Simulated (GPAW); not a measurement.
Records of electronic-structure calculations. Some values are withheld and marked by numbers in brackets.

```
ScI3 monolayer in an electric field
1.0
     7.34864    0.00000    0.00000
    -3.67432    6.36411    0.00000
     0.00000    0.00000   19.36270
I Sc
6 2
Direct
  0.64218 0.00000 0.41317
  0.00000 0.64218 0.41317
  0.35782 0.35782 0.41317
  0.35782 0.00000 0.58684
  0.00000 0.35782 0.58684
  0.64218 0.64218 0.58684
  0.33333 0.66667 0.50000
  0.66667 0.33333 0.50000
# method: GPAW, PAW setups; slab in vacuum (and 2 further levels or steps)
# program: GPAW 26.7.0
# settings of one run: mode pw, cutoff 400 eV, PBE, k mesh (6, 6), fermi-dirac smearing, smearing width 0.05 eV, nbands 160, dipole on, probe 5.8 Å, vac 8 Å
# cost: 10 runs, 1.6 h in all on 1 thread of Arm Neoverse V2, shared host (the runs of this entry)
# notes: The layer’s cell and atoms come from the relaxation; spin-orbit coupling and temperature are left out.
# work function, upper and lower face (Fermi level placed in the gap by the smearing): 5.249 and 5.254 eV
# ionisation energy from the upper face (highest filled level on the mesh): 6.33 eV
# electron affinity from the upper face (lowest empty Kohn-Sham level on the mesh): 4.08 eV
# dipole along the normal: 0.0019 e Å, near the numerical noise
# induced dipole per field: [1]
# out-of-plane polarisability per area, α/(ε0 A): 5.30 Å
```

**Question.** What are the withheld values?

[1] induced dipole per field (ScI3 monolayer): 1.37 e Å per V/Å. The field induces 1.37 e Å per V/Å, a polarisable thickness α/(ε0 A) of 5.30 Å beside 3.36 Å between the outermost nuclei. A perfect conductor would give the distance between its two image planes; a dielectric of thickness t gives t(1 - 1/ε).

[Logs are printed without paths, hosts, clocks, repeated set-up lines and the standing remarks that a program may print on its own settings, such as how far it seeks lower states.]

[Hosts, paths, dates, database ids (printed as entryN), source tags and the programs' standing remarks are cut or masked in the printed files.]
